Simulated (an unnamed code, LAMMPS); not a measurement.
# A ladder of settings on rapidly quenched Si24Mg76 (at. %) (110 atoms), part 3 of 3

Aim: see how far forces, energy and pressure of rapidly quenched Si24Mg76 (at. %) (110 atoms) move when the settings change, and what each change costs. A setting counts as converged where the r.m.s. difference of forces stays under 1 % of the r.m.s. force.

unnamed code; Kohn-Sham DFT, PBE, PAW (set soft_2), plane waves.

The cell: 26 Si and 84 Mg. The quench rate of 5 K/ps far exceeds what a furnace or splat quench reaches. The network of bonds at the start is that of the classical potential that made the cell. Only the Γ point is sampled in the main run, in a cell whose shortest periodic width is 14 Å.

So far. Step 7 (Functional BLYP): Forces differ from the reference by 54 meV/Å r.m.s., 18 % of their size; the pressure by +1.5 GPa. Step 8 (Functional LDA): Forces differ from the reference by 38 meV/Å r.m.s., 13 % of their size; the pressure by -2.1 GPa.

## 9. Cutoff 500 eV

The basis is enlarged, to see how much basis error the reference still holds. It goes from 420 to 500 eV.

This step: Kohn-Sham DFT, PBE, PAW (set soft_2), plane waves (unnamed code).

Contents of input.yaml:

```yaml
crystal:
  lattice:
    - [13.63599, 0.0, 0.0]
    - [0.0, 13.63599, 0.0]
    - [0.0, 0.0, 13.63599]
  atoms:
    [... the 110 atom lines of step 3 ...]
kpoints:
  mp_grid: { grid: [1, 1, 1] }
hamiltonian:
  xc: pbe
scf:
  occupations: { method: methfessel_paxton, width: 0.15 }
output:
  forces: true
  stress: true
  populations: intrinsic
  dos:
    method: { smearing: { sigma: 0.08 } }
    de: 0.1
    projected: { site_lists: { Mg: [Mg], Si: [Si] } }
  eigenvalues: true
basis:
  ecutwfc: "500 eV"
```

Started as:

```
$ dft run input.yaml --threads 4 --pin off --max-ram 15872MiB --backend cpu --events-out ev --progress --plain --runs-dir out
```

Numbers of over 12 decimals in the logs are rounded to 6 here.

Log:

```text
[...]
Crystal: 110 atoms, lattice volume = 2535.479 Å³
Basis set: ecut = 500 eV, 64373 PW (Γ), exchange–correlation on 200×200×200 points (8 copies of the dense FFT grid, shifted against one another)
Bands: 582, of which v1, the nominal top of the filled ones, is band 472 counted from 1 (471 counted from 0)
Symmetry: 1 space group operations
[...]
k-points: 1
[...]
SCF iter   1: F=—  HF=-178113.493499 eV  |F-HF|=—  |Δ(HF+E_count)|=         —  Δρ=3.03e-3  dr2=1.64e0  ethr=1.77e-3  ⟨swp⟩=8.0  Hψ=2403  notcnv=0
[...]
SCF iter   8: F=—  HF=-178113.306234 eV  |F-HF|=—  |Δ(HF+E_count)|=   2.66e-7  S|Δr|=    0.00e0  Δρ=1.73e-6  dr2=2.64e-7  ethr=1.51e-10  ⟨swp⟩=2.0  Hψ=973  notcnv=0
SCF iter   9: F=-178113.306233 eV  HF=-178113.306234 eV  |F-HF|=1.43e-8  |Δ(HF+E_count)|=   2.35e-8  S|Δr|=    0.00e0  Δρ=5.21e-7  dr2=2.53e-8  ethr=1.06e-11  ⟨swp⟩=11.0  Hψ=2583  notcnv=0
SCF 1 converged in 9 iterations: F = -178113.306233 eV  dr2 = 2.53e-8
[...]
SCF converged after 9 iterations
[...]
Free energy (F): -178113.306233 eV
[...]
Internal energy: -178113.326138 eV  (E = F + TS)
E sigma→0 (E₀):  -178113.311210 eV
Entropy (-TS):   0.019905 eV (0.181 meV/atom)
Fermi energy:    5.560727 eV
[...]
Σ components = -178113.306233   (vs F -178113.306233, Δ=0.00e0)
--- Forces (eV/Å), atoms counted from 1 ---
  atom   1  Si     0.14035296    -0.24659610    -0.18464082
  atom   2  Si    -0.39819070    -0.29405307    -0.03505738
  atom   3  Si     0.85302573    -0.36278165    -0.23336621
  atom   4  Si     0.27229384    -0.01612903     0.16345888
[...]
atom 110  Mg    -0.16315055     0.26158088    -0.35190712
  max |Σ_I F_I| component: 3.57e-6 eV/Å
--- Stress (GPa, compression-positive) ---
       -1.731978       0.469247      -0.023207
        0.469247      -2.395078      -0.037855
       -0.023207      -0.037855      -1.869138
  P = ⅓ Tr σ = -1.9987 GPa (-19.987 kbar)
--- Band table (eV) ---
[...]
--- intrinsic populations: 110 sites ---
  site symbol       q [e]
     0     Si      6.4512
     1     Si      6.0630
     2     Si      6.2092
[...]
109     Mg      9.3406
  spilling = 0.000000 (of n_electrons = 944.000000)
```

Wall time 73 s (4 threads of Arm Neoverse V1, shared host); peak memory 4.5 GiB.

Forces differ from the reference by 0.032 meV/Å r.m.s., 0.011 % of their size, well within a tolerance of 1 %; the energy by -0.16 meV/atom.

## 10. All settings compared

Each row is set against the plane-wave reference (Kohn-Sham DFT, PBE, PAW (set soft_2), plane waves; r.m.s. force component 0.300 eV/Å). Energies are set beside the reference only for runs with its functional, potentials and electron count. The program adds a Pulay correction for the finite basis to its stress, so pressure follows the cutoff otherwise than in a code without one. Times are for 4 threads of Arm Neoverse V1, shared host. The reference's time includes grids, which some other runs skip.

```csv
run,"Δ force, r.m.s. (meV/Å)",share of r.m.s. force (%),Δ energy (meV/atom),Δ pressure (GPa),cycles,time,host memory (GiB)
reference,-,-,-,-,9,60 s,3.6
spin polarised §,0.004,0.0013,0,0,14,97 s,6.0
k-mesh 2×2×2,80.4,26.7,-21.6,-0.166,8,11 min,11
dispersion D4 ‡,4.55,1.52,-,-1.27,9,57 s,3.7
functional BLYP,54.0,18.0,-,1.48,10,61 s,3.7
functional LDA,38.2,12.7,-,-2.06,9,56 s,3.4
cutoff 500 eV,0.032,0.0107,-0.157,-0.0012,9,73 s,4.5
```

‡ The program warns that the dispersion model switches parameters near this geometry, so part of these differences may be an artefact. § No starting moments were typed, so this run doesn't test for magnetism.

## 11. What the reference run shows

With the settings judged, the reference run is read for its physics.

Neighbours are counted within 3.73 Å (Mg-Mg), 3.35 Å (Mg-Si), cutoffs set anew for this text.

Length of the force by element and coordination:

```csv
element,coordination,atoms,mean length of the force (eV/Å),spread,least,most
Mg,all,84,0.458,0.206,0.135,1.08
Mg,8,2,0.705,0.305,0.401,1.01
Mg,9,17,0.419,0.189,0.230,0.955
Mg,10,22,0.558,0.235,0.162,1.08
Mg,11,25,0.429,0.165,0.201,0.873
Mg,12,18,0.383,0.146,0.135,0.649
Si,all,26,0.505,0.278,0.123,1.23
Si,7,2,0.641,0.247,0.394,0.888
Si,8,8,0.616,0.245,0.264,0.991
Si,9,13,0.488,0.271,0.240,1.23
Si,10,2,0.125,0.0018,0.123,0.127
Si,11,1,0.342,0,0.342,0.342
```

Density of states as counts of states in windows of 1 eV (from the Fermi level), total and the larger projections:

```csv
from (eV),to (eV),total,Mg s,Si p,Si s
-18,-10,0.0,0.0,0.0,0.0
-10,-9,2.0,0.9,0.1,1.1
-9,-8,17.5,5.9,0.6,10.9
-8,-7,27.6,5.8,1.0,20.5
-7,-6,5.0,0.6,0.4,3.8
-6,-5,8.8,5.7,2.4,0.5
-5,-4,34.2,16.4,14.1,2.9
-4,-3,45.0,18.4,22.1,2.4
-3,-2,36.3,13.0,18.2,1.6
-2,-1,49.7,11.9,27.9,2.1
-1,0,45.7,14.4,16.7,1.6
0,1,54.2,17.8,12.0,1.2
1,2,52.8,14.1,10.0,0.8
2,3,58.6,11.1,7.5,0.7
```

The stored curve holds about 272 of the 944 electrons; the rest, give or take the few that broadening carries across the Fermi level, lie in deeper levels below its range.

The levels nearest the highest filled one (over half full), pooled over k-points and spins:

```csv
level less the highest filled one (eV),occupation
-0.167,2.06
-0.106,2.04
-0.0713,1.95
-0.052,1.86
-0.0256,1.68
0,1.44
0.0602,0.784
0.118,0.244
0.148,0.07
0.163,0.012
0.195,-0.055
0.200,-0.06
```

Valence density in the bc plane at fractional x = 0.478, with atoms of Si and Mg within 0.2 Å of it. It is the smooth field of the valence electrons, not physical close to the nuclei.

Values in e/Å³, 13 rows by 16 columns, each cell a mean:
```
 0  0  0  0  0  0  9  1  0  0  0  0  0  0  0  0
 0  0  0  0  0  0  0  0  0  0  0  0  0  0  0  0
 0  0  0  1  7  0  0  4  5  0  0  0  0  0  0  0
 0  0  0  1  4  0  0  2  2  0  0  0  0  0  0  0
 0  0  0  0  0  0  0  0  0  0  0  0  0  0  0  0
 0  0  0  0  0  0  1  4  0  0  0  0  0  0  0  0
 9  0  0  0  0  0  1  3  0  0  0  0  0  0  0  2
 0  0  0  0  1  1  0  0  0  0  0  0  0  0  0  0
 0  0  0  0  4  4  0  0  0  0  0  1  3  0  0  0
 0  0  0  0  0  0  0  0  0  0  0  1  3  0  0  0
 0  0  0  0  0  0  0  0  0  0  0  0  0  0  0  0
 2  0  0  0  0  0  0  0  0  0  0  0  0  0  0  0
11  0  0  0  0  0  1  0  0  0  0  0  0  0  0  1
```
Columns run along b (13.6 Å), rows up along c (13.6 Å). Atoms in or near the plane, at fractional coordinates: Si at (0.23, 0.56), Si at (0.61, 0.44), Mg at (0.27, 0.77), Mg at (0.40, 0.97), Mg at (0.49, 0.77), Mg at (0.01, 0.49), Mg at (0.02, 0.05).

Electrostatic potential energy in the bc plane at fractional x = 0.478, with atoms of Si and Mg within 0.2 Å of it. With pseudopotentials it is smooth inside the atoms' cores, unlike the true potential.

Ten even steps from '0' (-50 eV) to '9' (9 eV), each cell a mean:
```
88999999999986100689999999999999999999
99999999999997534799999999999999999999
99999999999999888999999999999999999888
99999999988899999888899999999999998767
99999998732479998622589999999999999888
99999998500168998300279999999889999999
99999999854689998755789999999999999999
99999999999999999999999999999999878899
99999999889999999999999988899998756899
99999985225899987778999988899999878899
77899972002799861037999999999999999988
02689985335899862147888789999999999872
01689999889999988788862126999999999862
67899999998888999999850005899999999987
99999999984126899999985468999999999999
99999999973005899999999999875578999999
99999999987678999999999999840037999999
99999999999999999999999999863368999999
99999999999999877899999999998899999999
99999999999997412589999999999999999999
99999999999998523689988899999999999999
45789999999999888999876789999999999987
00379999999999989999887889999999999972
22589999999998545899999999999999999985
```
Columns run along b (13.6 Å; values clipped at the 3rd and 97th percentile), rows up along c (13.6 Å). Atoms in or near the plane, at fractional coordinates: Si at (0.23, 0.56), Si at (0.61, 0.44), Mg at (0.27, 0.77), Mg at (0.40, 0.97), Mg at (0.49, 0.77), Mg at (0.01, 0.49), Mg at (0.02, 0.05).

## 12. Distances and neighbours

Bonds and neighbours are counted at the geometry of the runs.

Density 1.82 g/cm³, 23.05 Å³ an atom.

Pair distribution functions g(r), in bins of 0.2 Å:

```csv
r (Å),total,Mg-Mg,Mg-Si,Si-Si
2.50,0.08,0.00,0.21,0.00
2.70,0.85,0.08,2.24,0.00
2.90,2.92,1.31,5.86,0.69
3.10,2.97,3.05,3.20,0.63
3.30,1.84,2.69,0.69,0.53
3.50,0.96,1.46,0.22,0.49
3.70,0.43,0.53,0.24,0.66
3.90,0.59,0.62,0.51,0.79
4.10,0.49,0.60,0.22,1.06
4.30,0.64,0.65,0.55,1.15
4.50,0.73,0.93,0.39,0.89
4.70,0.76,0.75,0.69,1.36
4.90,1.05,0.99,1.04,1.75
5.10,1.20,1.13,1.23,1.71
5.30,1.26,1.37,1.05,1.50
5.50,1.10,1.09,1.08,1.27
5.70,1.11,0.88,1.50,1.03
5.90,1.21,1.09,1.37,1.38
6.10,1.19,1.12,1.36,0.73
6.30,1.03,1.13,0.94,0.52
6.50,0.78,0.80,0.86,0.14
6.70,0.79,0.80,0.78,0.67
```

Bonds by pair of elements; cutoffs follow the first minimum of g(r), held within bounds set by covalent radii, and pairs that aren't listed don't count as bonded (cutoffs were set anew for this text, so counts can differ from the run's own analysis):

```csv
pair A-B,cutoff (Å),bonds,mean length (Å),spread (Å),shortest (Å),B about A,A about B
Mg-Mg,3.73,327,3.25,0.215,2.7,7.79,7.79
Mg-Si,3.35,226,2.95,0.159,2.58,2.69,8.69
```

How many atoms have how many bonded neighbours:

```csv
element,mean,7,8,9,10,11,12
Mg,10.5,0,2,17,22,25,18
Si,8.69,2,8,13,2,1,0
```

For some of the pairs, g(r) has its first main peak near 3.2 Å (Mg-Mg) and 2.9 Å (Mg-Si). By these cutoffs 30 % of Mg atoms have 11 and 50 % of Si atoms have 9 bonded neighbours.

A closer look about Mg62, picked at random: 11 atoms, nearest first, numbered in the order of the input, with positions taken from that point.

```csv
atom,x,y,z,distance (Å),bonds,Fx,Fy,Fz (eV/Å)
Mg62,0.00,0.00,0.00,0.00,10,0.42,0.54,-0.40
Si11,-0.39,1.92,-2.07,2.86,9,0.56,0.07,0.10
Mg28,-0.19,-1.57,2.41,2.88,10,-0.51,0.00,-0.04
Mg69,-1.40,-2.46,-0.81,2.95,10,-0.57,0.29,-0.20
Si20,1.44,-2.46,-1.01,3.02,9,-0.28,-0.06,-0.13
Mg93,-2.83,1.35,-0.65,3.20,11,-0.08,-0.04,-0.38
Mg73,3.08,-0.71,0.55,3.21,8,0.11,0.19,-0.33
Mg68,2.45,1.29,-1.90,3.36,12,-0.15,-0.34,-0.20
Mg75,-0.55,1.62,2.92,3.38,10,0.52,0.17,0.05
Mg29,1.21,3.15,0.26,3.39,10,-0.59,-0.48,-0.26
Mg44,-0.10,-0.77,-3.33,3.42,12,0.30,0.15,0.36
```

The column of bonds counts only the pairs Mg-Mg within 3.73 Å, Mg-Si within 3.35 Å; other neighbours, such as metal atoms beside each other in a compound, aren't counted, and periodic images can show an atom twice.

## 13. What came out

```
free energy per atom        : -1619.2117 eV/atom
pressure                    : -1.998 GPa
r.m.s. force component      : 0.3005 eV/Å
wall time of the 7 DFT runs : 18 min
```

Tightening the reference moves its forces by 0.011 % with a cutoff of 500 eV and 27 % with the k-mesh 2×2×2, so it isn't converged in k-sampling. Dispersion D4 (1.5 %) is in doubt, since the dispersion model switches parameters near this geometry. Among the changes of functional, dispersion, potentials or spin set against this reference that can be judged, functional BLYP moves the forces most, by 54 meV/Å r.m.s. (18 %). Left aside here: spin polarised (0.004 meV/Å) and dispersion D4 (4.6 meV/Å).

Counting bands leaves a spacing of only 0.060 eV (at Γ alone), which the smearing bridges: 7 levels are partly filled by over 2 %, so a gap, if any, is small at this level. With the cutoffs above, 30 % of Mg atoms have 11 and 50 % of Si atoms have 9 bonded neighbours.

What to keep in mind: In the spin-polarised runs the search for a state of lower energy was switched off. The force components of 0.30 eV/Å r.m.s. hold both thermal displacement and the mismatch between the potential that made the cell and DFT. The pressure of -2.0 GPa is that of one thermal frame, in which the classical model's bond lengths enter as well as the volume, without the kinetic term.

[Logs are printed without paths, hosts, clocks, repeated set-up lines and the standing remarks that a program may print on its own settings, such as how far it seeks lower states.]

[Hosts, paths, dates, database ids (printed as entryN), source tags and the programs' standing remarks are cut or masked in the printed files.]
